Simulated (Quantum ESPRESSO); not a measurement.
# SiC, zinc blende or diamond type, strained in the (001) plane, stepped through biaxial strain in the plane, part 3 of 5

Wanted: a table for SiC, zinc blende or diamond type, strained in the (001) plane against biaxial strain in the plane, and what can be fitted to it.

Quantum ESPRESSO 7.5; plane-wave DFT, PBE, GBRV ultrasoft pseudopotentials.

So far. Step 2 (Variable-cell relaxation of the reference):  The last row is no step: it is a fresh SCF in the final cell with a new plane-wave basis, +0 meV from the row before. Step 3 (Relaxing cell and ions, -4 %):  The last row is no step: it is a fresh SCF in the final cell with a new plane-wave basis, -0 meV from the row before.

### Step 5. Complex bands with pwcond.x, -4 %

Level of this step: complex band structure by pwcond; plane-wave DFT, PBE, GBRV ultrasoft pseudopotentials (Quantum ESPRESSO).

pwcond with ikind = 0 solves for the decaying states at each energy.

File m0.cbs.in:

```
&inputcond
  outdir = './out'
  prefixl = 'm0.scf'
  band_file = 'm0.cbs'
  ikind = 0
  ewind = 4.0
  epsproj = 1e-05
  nz1 = 7
  energy0 = 4.5
  denergy = -0.1
/
3
  0.00000000 0.00000000 1.00000000
  0.50000000 0.00000000 1.00000000
  0.50000000 0.50000000 1.00000000
56
```

Command:

```sh
$ OMP_NUM_THREADS=1 mpirun -n 4 pwcond.x -in m0.cbs.in > m0.cbs.out
```

The program printed:

```text
[banner, memory and clock lines left out]
Program PWCOND v.7.5 starts

          URL

     ./out/m0.scf.save/

     IMPORTANT: XC functional enforced from input :
     Exchange-correlation= PBE
                           (   1   4   3   4   0   0   0)
     Any further DFT definition will be discarded
     Please, verify this is what you really want

     Reading collected, re-writing distributed wavefunctions

===== INPUT FILE containing the left lead =====

     GEOMETRY:

     lattice parameter (alat)  =       5.6170  a.u.
     the volume                =     267.6610 (a.u.)^3
     the cross section         =      31.5501 (a.u.)^2
     l of the unit cell        =       1.5104 (alat)
     number of atoms/cell      =            4
     number of atomic types    =            2

     crystal axes: (cart. coord. in units of alat)
               a(1) = (  1.0000  0.0000  0.0000 )
               a(2) = (  0.0000  1.0000  0.0000 )
               a(3) = (  0.0000  0.0000  1.5104 )

   Cartesian axes

     site n.     atom                  positions (alat units)
          1        Si     tau(  1)=(  0.0000  0.0000  1.5104  )
          2        C      tau(  2)=(  0.5000  0.0000  0.3776  )
          3        Si     tau(  3)=(  0.5000  0.5000  0.7552  )
          4        C      tau(  4)=(  0.0000  0.5000  1.1328  )

     nr1s                      =           24
     nr2s                      =           24
     nr3s                      =           36
     nr1sx                     =           24
     nr2sx                     =           24
     nr3sx                     =           36
     nr1                       =           25
     nr2                       =           25
     nr3                       =           40
     nr1x                      =           25
     nr2x                      =           25
     nr3x                      =           40

 _______________________________
  Radii of nonlocal spheres:

     type       ibeta     ang. mom.          radius (alat units)
       Si         1         0                    0.3068
       Si         2         0                    0.3068
       Si         3         1                    0.3068
       Si         4         1                    0.3068
       Si         5         2                    0.3068
       Si         6         2                    0.3068
       C          1         0                    0.2346
       C          2         0                    0.2346
       C          3         1                    0.2346
       C          4         1                    0.2346
----- General information -----

----- Complex band structure calculation -----

     nrx                       =           24
     nry                       =           24
     nz1                       =            7

     energy0               =         4.5E+00
     denergy               =        -1.0E-01
     nenergy               =         56
     ecut2d                =         4.0E+01
     ewind                 =         4.0E+00
     epsproj               =         1.0E-05

     number of k_|| points=    3
                       cryst. coord.
        k(    1) = (   0.0000000   0.0000000), wk =   0.3333333
        k(    2) = (   0.5000000   0.0000000), wk =   0.3333333
        k(    3) = (   0.5000000   0.5000000), wk =   0.3333333
----- Information about left lead -----

     nocros                   =           18
     noins                    =           34
     norb                     =           70
     norbf                    =           70
     nrz                      =           36

      iorb      type   ibeta   ang. mom.   m       position (alat)
        1        1       1        0        1   taunew(   1)=(  0.0000  0.0000  0.0000)
        2        1       2        0        1   taunew(   2)=(  0.0000  0.0000  0.0000)
        3        1       3        1        1   taunew(   3)=(  0.0000  0.0000  0.0000)
        4        1       3        1        2   taunew(   4)=(  0.0000  0.0000  0.0000)
        5        1       3        1        3   taunew(   5)=(  0.0000  0.0000  0.0000)
        6        1       4        1        1   taunew(   6)=(  0.0000  0.0000  0.0000)
        7        1       4        1        2   taunew(   7)=(  0.0000  0.0000  0.0000)
        8        1       4        1        3   taunew(   8)=(  0.0000  0.0000  0.0000)
        9        1       5        2        1   taunew(   9)=(  0.0000  0.0000  0.0000)
       10        1       5        2        2   taunew(  10)=(  0.0000  0.0000  0.0000)
       11        1       5        2        3   taunew(  11)=(  0.0000  0.0000  0.0000)
       12        1       5        2        4   taunew(  12)=(  0.0000  0.0000  0.0000)
       13        1       5        2        5   taunew(  13)=(  0.0000  0.0000  0.0000)
       14        1       6        2        1   taunew(  14)=(  0.0000  0.0000  0.0000)
       15        1       6        2        2   taunew(  15)=(  0.0000  0.0000  0.0000)
       16        1       6        2        3   taunew(  16)=(  0.0000  0.0000  0.0000)
       17        1       6        2        4   taunew(  17)=(  0.0000  0.0000  0.0000)
       18        1       6        2        5   taunew(  18)=(  0.0000  0.0000  0.0000)
       19        2       1        0        1   taunew(  19)=(  0.5000  0.0000  0.3776)
       20        2       2        0        1   taunew(  20)=(  0.5000  0.0000  0.3776)
       21        2       3        1        1   taunew(  21)=(  0.5000  0.0000  0.3776)
       22        2       3        1        2   taunew(  22)=(  0.5000  0.0000  0.3776)
       23        2       3        1        3   taunew(  23)=(  0.5000  0.0000  0.3776)
       24        2       4        1        1   taunew(  24)=(  0.5000  0.0000  0.3776)
       25        2       4        1        2   taunew(  25)=(  0.5000  0.0000  0.3776)
       26        2       4        1        3   taunew(  26)=(  0.5000  0.0000  0.3776)
       27        1       1        0        1   taunew(  27)=(  0.5000  0.5000  0.7552)
       28        1       2        0        1   taunew(  28)=(  0.5000  0.5000  0.7552)
       29        1       3        1        1   taunew(  29)=(  0.5000  0.5000  0.7552)
       30        1       3        1        2   taunew(  30)=(  0.5000  0.5000  0.7552)
       31        1       3        1        3   taunew(  31)=(  0.5000  0.5000  0.7552)
       32        1       4        1        1   taunew(  32)=(  0.5000  0.5000  0.7552)
       33        1       4        1        2   taunew(  33)=(  0.5000  0.5000  0.7552)
       34        1       4        1        3   taunew(  34)=(  0.5000  0.5000  0.7552)
       35        1       5        2        1   taunew(  35)=(  0.5000  0.5000  0.7552)
[...]
39        1       5        2        5   taunew(  39)=(  0.5000  0.5000  0.7552)
       40        1       6        2        1   taunew(  40)=(  0.5000  0.5000  0.7552)
       41        1       6        2        2   taunew(  41)=(  0.5000  0.5000  0.7552)
       42        1       6        2        3   taunew(  42)=(  0.5000  0.5000  0.7552)
       43        1       6        2        4   taunew(  43)=(  0.5000  0.5000  0.7552)
       44        1       6        2        5   taunew(  44)=(  0.5000  0.5000  0.7552)
       45        2       1        0        1   taunew(  45)=(  0.0000  0.5000  1.1328)
       46        2       2        0        1   taunew(  46)=(  0.0000  0.5000  1.1328)
       47        2       3        1        1   taunew(  47)=(  0.0000  0.5000  1.1328)
       48        2       3        1        2   taunew(  48)=(  0.0000  0.5000  1.1328)
       49        2       3        1        3   taunew(  49)=(  0.0000  0.5000  1.1328)
       50        2       4        1        1   taunew(  50)=(  0.0000  0.5000  1.1328)
       51        2       4        1        2   taunew(  51)=(  0.0000  0.5000  1.1328)
       52        2       4        1        3   taunew(  52)=(  0.0000  0.5000  1.1328)
       53        1       1        0        1   taunew(  53)=(  0.0000  0.0000  1.5104)
       54        1       2        0        1   taunew(  54)=(  0.0000  0.0000  1.5104)
       55        1       3        1        1   taunew(  55)=(  0.0000  0.0000  1.5104)
       56        1       3        1        2   taunew(  56)=(  0.0000  0.0000  1.5104)
       57        1       3        1        3   taunew(  57)=(  0.0000  0.0000  1.5104)
       58        1       4        1        1   taunew(  58)=(  0.0000  0.0000  1.5104)
       59        1       4        1        2   taunew(  59)=(  0.0000  0.0000  1.5104)
       60        1       4        1        3   taunew(  60)=(  0.0000  0.0000  1.5104)
       61        1       5        2        1   taunew(  61)=(  0.0000  0.0000  1.5104)
       62        1       5        2        2   taunew(  62)=(  0.0000  0.0000  1.5104)
       63        1       5        2        3   taunew(  63)=(  0.0000  0.0000  1.5104)
       64        1       5        2        4   taunew(  64)=(  0.0000  0.0000  1.5104)
       65        1       5        2        5   taunew(  65)=(  0.0000  0.0000  1.5104)
       66        1       6        2        1   taunew(  66)=(  0.0000  0.0000  1.5104)
       67        1       6        2        2   taunew(  67)=(  0.0000  0.0000  1.5104)
       68        1       6        2        3   taunew(  68)=(  0.0000  0.0000  1.5104)
       69        1       6        2        4   taunew(  69)=(  0.0000  0.0000  1.5104)
       70        1       6        2        5   taunew(  70)=(  0.0000  0.0000  1.5104)
    k slab    z(k)  z(k+1)     crossing(iorb=1,norb)
    1   0.0000 0.0420 0.0420   1111111111111111110000000000000000000000000000000000000000000000000000
    2   0.0420 0.0839 0.0420   1111111111111111110000000000000000000000000000000000000000000000000000
    3   0.0839 0.1259 0.0420   1111111111111111110000000000000000000000000000000000000000000000000000
    4   0.1259 0.1678 0.0420   1111111111111111111111111100000000000000000000000000000000000000000000
    5   0.1678 0.2098 0.0420   1111111111111111111111111100000000000000000000000000000000000000000000
    6   0.2098 0.2517 0.0420   1111111111111111111111111100000000000000000000000000000000000000000000
    7   0.2517 0.2937 0.0420   1111111111111111111111111100000000000000000000000000000000000000000000
    8   0.2937 0.3356 0.0420   1111111111111111111111111100000000000000000000000000000000000000000000
    9   0.3356 0.3776 0.0420   0000000000000000001111111100000000000000000000000000000000000000000000
   10   0.3776 0.4195 0.0420   0000000000000000001111111100000000000000000000000000000000000000000000
   11   0.4195 0.4615 0.0420   0000000000000000001111111111111111111111111100000000000000000000000000
   12   0.4615 0.5035 0.0420   0000000000000000001111111111111111111111111100000000000000000000000000
   13   0.5035 0.5454 0.0420   0000000000000000001111111111111111111111111100000000000000000000000000
   14   0.5454 0.5874 0.0420   0000000000000000001111111111111111111111111100000000000000000000000000
   15   0.5874 0.6293 0.0420   0000000000000000001111111111111111111111111100000000000000000000000000
   16   0.6293 0.6713 0.0420   0000000000000000000000000011111111111111111100000000000000000000000000
   17   0.6713 0.7132 0.0420   0000000000000000000000000011111111111111111100000000000000000000000000
   18   0.7132 0.7552 0.0420   0000000000000000000000000011111111111111111100000000000000000000000000
   19   0.7552 0.7971 0.0420   0000000000000000000000000011111111111111111100000000000000000000000000
   20   0.7971 0.8391 0.0420   0000000000000000000000000011111111111111111100000000000000000000000000
   21   0.8391 0.8810 0.0420   0000000000000000000000000011111111111111111100000000000000000000000000
   22   0.8810 0.9230 0.0420   0000000000000000000000000011111111111111111111111111000000000000000000
   23   0.9230 0.9650 0.0420   0000000000000000000000000011111111111111111111111111000000000000000000
   24   0.9650 1.0069 0.0420   0000000000000000000000000011111111111111111111111111000000000000000000
   25   1.0069 1.0489 0.0420   0000000000000000000000000011111111111111111111111111000000000000000000
   26   1.0489 1.0908 0.0420   0000000000000000000000000011111111111111111111111111000000000000000000
   27   1.0908 1.1328 0.0420   0000000000000000000000000000000000000000000011111111000000000000000000
   28   1.1328 1.1747 0.0420   0000000000000000000000000000000000000000000011111111000000000000000000
   29   1.1747 1.2167 0.0420   0000000000000000000000000000000000000000000011111111111111111111111111
   30   1.2167 1.2586 0.0420   0000000000000000000000000000000000000000000011111111111111111111111111
   31   1.2586 1.3006 0.0420   0000000000000000000000000000000000000000000011111111111111111111111111
   32   1.3006 1.3426 0.0420   0000000000000000000000000000000000000000000011111111111111111111111111
   33   1.3426 1.3845 0.0420   0000000000000000000000000000000000000000000011111111111111111111111111
   34   1.3845 1.4265 0.0420   0000000000000000000000000000000000000000000000000000111111111111111111
   35   1.4265 1.4684 0.0420   0000000000000000000000000000000000000000000000000000111111111111111111
   36   1.4684 1.5104 0.0420   0000000000000000000000000000000000000000000000000000111111111111111111
 ngper, shell number =           97          16
 ngper, n2d =           97          86
---  E-Ef =    4.5000000  k =    0.0000000   0.0000000
---  ie =          1  ik =          1
 Nchannels of the left tip =            1
 Right moving states:
   k1(2pi/a)   k2(2pi/a)   E-Ef (eV)
  -0.4519623  -0.0000000   4.5000000
 Left moving states:
   k1(2pi/a)   k2(2pi/a)   E-Ef (eV)
   0.4519623  -0.0000000   4.5000000

---  E-Ef =    4.4000000  k =    0.0000000   0.0000000
---  ie =          2  ik =          1
 Nchannels of the left tip =            1
 Right moving states:
   k1(2pi/a)   k2(2pi/a)   E-Ef (eV)
  -0.4624635  -0.0000000   4.4000000
 Left moving states:
   k1(2pi/a)   k2(2pi/a)   E-Ef (eV)
   0.4624635  -0.0000000   4.4000000
[... further energies and points left out ...]
---  E-Ef =   -0.9000000  k =    0.5000000   0.5000000
---  ie =         55  ik =          3
 Nchannels of the left tip =            0
 Right moving states:
   k1(2pi/a)   k2(2pi/a)   E-Ef (eV)
 Left moving states:
   k1(2pi/a)   k2(2pi/a)   E-Ef (eV)

---  E-Ef =   -1.0000000  k =    0.5000000   0.5000000
---  ie =         56  ik =          3
 Nchannels of the left tip =            0
 Right moving states:
   k1(2pi/a)   k2(2pi/a)   E-Ef (eV)
 Left moving states:
   k1(2pi/a)   k2(2pi/a)   E-Ef (eV)

Note: The following floating-point exceptions are signalling: IEEE_UNDERFLOW_FLAG IEEE_DENORMAL
Note: The following floating-point exceptions are signalling: IEEE_UNDERFLOW_FLAG IEEE_DENORMAL
Note: The following floating-point exceptions are signalling: IEEE_UNDERFLOW_FLAG IEEE_DENORMAL
Note: The following floating-point exceptions are signalling: IEEE_UNDERFLOW_FLAG IEEE_DENORMAL
```

Run time: 1.9 min. Hardware: 4 MPI ranks of Intel Xeon at 2.70GHz, shared host; peak memory 0.25 GiB; 7.4 min of CPU time.

K across = (0, 0) in the cell's reciprocal vectors; values within 0.0025 1/Å of each other count once, columns are sorted by size at each energy, a dash where no further value was kept. The Im kz of the slowest decaying states by energy, zero at the highest filled level of the SCF mesh:

| energy (eV) | decay 1 (Å⁻¹) | decay 2 (Å⁻¹) | decay 3 (Å⁻¹) |
| --- | --- | --- | --- |
| -1.00 | 0.729 | 1.29 | 2.13 |
| -0.80 | 0.699 | 1.27 | 2.12 |
| -0.60 | 0.667 | 1.25 | 2.11 |
| -0.40 | 0.105 | 0.634 | 1.23 |
| -0.20 | 0.17 | 0.599 | 1.21 |
| -0.10 | 0.194 | 0.581 | 1.20 |
| 0.00 | 0.039 | 0.214 | 0.563 |
| 0.10 | 0.131 | 0.232 | 0.544 |
| 0.30 | 0.214 | 0.262 | 0.505 |
| 0.50 | 0.268 | 0.287 | 0.463 |
| 0.70 | 0.308 | 0.417 | 1.10 |
| 0.90 | 0.327 | 0.34 | 0.366 |
| 1.10 | 0.308 | 0.343 | 0.366 |
| 1.30 | 0.235 | 0.356 | 0.388 |
| 1.50 | 0.127 | 0.368 | 0.406 |
| 1.70 | 0.377 | 0.421 | 0.973 |
| 1.80 | 0.381 | 0.427 | 0.959 |
| 2.00 | 0.388 | 0.439 | 0.929 |
| 2.20 | 0.394 | 0.448 | 0.899 |
| 2.40 | 0.398 | 0.455 | 0.868 |
| 2.60 | 0.401 | 0.461 | 0.835 |
| 2.80 | 0.403 | 0.465 | 0.801 |
| 3.00 | 0.403 | 0.467 | 0.765 |
| 3.20 | 0.402 | 0.468 | 0.727 |
| 3.40 | 0.4 | 0.468 | 0.687 |
| 3.60 | 0.396 | 0.466 | 0.645 |
| 3.70 | 0.394 | 0.465 | 0.623 |
| 3.90 | 0.389 | 0.462 | 0.576 |
| 4.10 | 0.382 | 0.457 | 0.524 |
| 4.30 | 0.373 | 0.452 | 0.466 |
| 4.50 | 0.364 | 0.401 | 0.445 |

K across = (1/2, 0) in the cell's reciprocal vectors; values within 0.0025 1/Å of each other count once, columns are sorted by size at each energy, a dash where no further value was kept. Table of Im kz of the slowest decaying states by energy, zero at the highest filled level of the SCF mesh:

| energy (eV) | decay 1 (Å⁻¹) | decay 2 (Å⁻¹) | decay 3 (Å⁻¹) |
| --- | --- | --- | --- |
| -1.00 | 0.205 | 0.388 | 1.44 |
| -0.90 | 0.217 | 1.43 | 2.45 |
| -0.70 | 0.239 | 0.41 | 1.41 |
| -0.60 | 0.249 | 0.511 | 1.40 |
| -0.40 | 0.266 | 0.622 | 1.38 |
| -0.30 | 0.274 | 0.657 | 1.36 |
| -0.10 | 0.287 | 0.709 | 1.34 |
| 0.00 | 0.293 | 0.728 | 1.33 |
| 0.20 | 0.304 | 0.758 | 1.31 |
| 0.30 | 0.309 | 0.769 | 1.30 |
| 0.50 | 0.317 | 0.788 | 1.28 |
| 0.60 | 0.321 | 0.795 | 1.26 |
| 0.80 | 0.327 | 0.806 | 1.24 |
| 0.90 | 0.33 | 0.811 | 1.23 |
| 1.10 | 0.335 | 0.817 | 1.21 |
| 1.20 | 0.337 | 0.819 | 1.20 |
| 1.40 | 0.339 | 0.822 | 1.17 |
| 1.50 | 0.341 | 0.822 | 1.16 |
| 1.70 | 0.342 | 0.822 | 1.13 |
| 1.80 | 0.342 | 0.821 | 1.12 |
| 2.00 | 0.341 | 0.819 | 1.10 |
| 2.10 | 0.341 | 0.817 | 1.08 |
| 2.30 | 0.339 | 0.812 | 1.06 |
| 2.40 | 0.337 | 0.809 | 1.04 |
| 2.60 | 0.333 | 0.803 | 1.01 |
| 2.70 | 0.331 | 0.799 | 1.00 |
| 2.90 | 0.325 | 0.791 | 0.972 |
| 3.00 | 0.322 | 0.786 | 0.957 |
| 3.20 | 0.314 | 0.777 | 0.927 |
| 3.30 | 0.309 | 0.771 | 0.912 |
| 3.50 | 0.299 | 0.76 | 0.881 |
| 3.60 | 0.293 | 0.754 | 0.865 |
| 3.80 | 0.28 | 0.742 | 0.832 |
| 3.90 | 0.272 | 0.735 | 0.815 |
| 4.10 | 0.255 | 0.721 | 0.779 |
| 4.20 | 0.245 | 0.714 | 0.761 |
| 4.40 | 0.222 | 0.698 | 0.723 |
| 4.50 | 0.209 | 0.69 | 0.703 |

K across = (1/2, 1/2) in the cell's reciprocal vectors; values within 0.0025 1/Å of each other count once, columns are sorted by size at each energy, a dash where no further value was kept. The Im kz of the slowest decaying states by energy, zero at the highest filled level of the SCF mesh:

| energy (eV) | decay 1 (Å⁻¹) | decay 2 (Å⁻¹) | decay 3 (Å⁻¹) |
| --- | --- | --- | --- |
| -1.00 | 0.293 | 0.393 | 2.36 |
| -0.90 | 0.289 | 0.395 | 2.35 |
| -0.70 | 0.28 | 0.398 | 2.34 |
| -0.60 | 0.274 | 0.399 | 2.33 |
| -0.40 | 0.262 | 0.399 | 2.32 |
| -0.30 | 0.255 | 0.399 | 2.31 |
| -0.10 | 0.239 | 0.399 | 2.30 |
| 0.00 | 0.229 | 0.398 | 2.30 |
| 0.20 | 0.208 | 0.395 | 2.28 |
| 0.30 | 0.196 | 0.394 | 2.28 |
| 0.50 | 0.167 | 0.39 | 2.27 |
| 0.60 | 0.149 | 0.387 | 2.26 |
| 0.80 | 0.101 | 0.382 | 2.25 |
| 0.90 | 0.064 | 0.379 | 2.24 |
| 1.10 | 0.372 | 2.23 | 2.45 |
| 1.20 | 0.368 | 2.22 | 2.45 |
| 1.40 | 0.359 | 2.21 | 2.44 |
| 1.50 | 0.354 | 2.20 | 2.43 |
| 1.70 | 0.344 | 2.19 | 2.42 |
| 1.80 | 0.338 | 2.18 | 2.42 |
| 2.00 | 0.326 | 2.17 | 2.41 |
| 2.10 | 0.319 | 2.16 | 2.40 |
| 2.30 | 0.305 | 2.15 | 2.40 |
| 2.40 | 0.297 | 2.14 | 2.39 |
| 2.60 | 0.28 | 2.13 | 2.38 |
| 2.70 | 0.27 | 2.12 | 2.38 |
| 2.90 | 0.25 | 2.11 | 2.37 |
| 3.00 | 0.238 | 2.10 | 2.36 |
| 3.20 | 0.213 | 2.09 | 2.35 |
| 3.30 | 0.198 | 2.08 | 2.35 |
| 3.50 | 0.164 | 2.07 | 2.34 |
| 3.60 | 0.144 | 2.06 | 2.33 |
| 3.80 | 0.087 | 2.05 | 2.32 |
| 3.90 | 0.029 | 2.04 | 2.32 |
| 4.10 | 2.03 | 2.31 | - |
| 4.20 | 2.02 | 2.30 | - |
| 4.40 | 2.00 | 2.29 | - |
| 4.50 | 2.00 | 2.29 | - |

(Part 3 of 5 ends here.)

[Logs are printed without paths, hosts, clocks, repeated set-up lines and the standing remarks that a program may print on its own settings, such as how far it seeks lower states.]

[Hosts, paths, dates, database ids (printed as entryN), source tags and the programs' standing remarks are cut or masked in the printed files.]

[Maps of the electrostatic potential energy from the unnamed code leave out the sawtooth potential of an applied field or a dipole correction, so their vacuum need not be flat; planar profiles and work functions include it.]
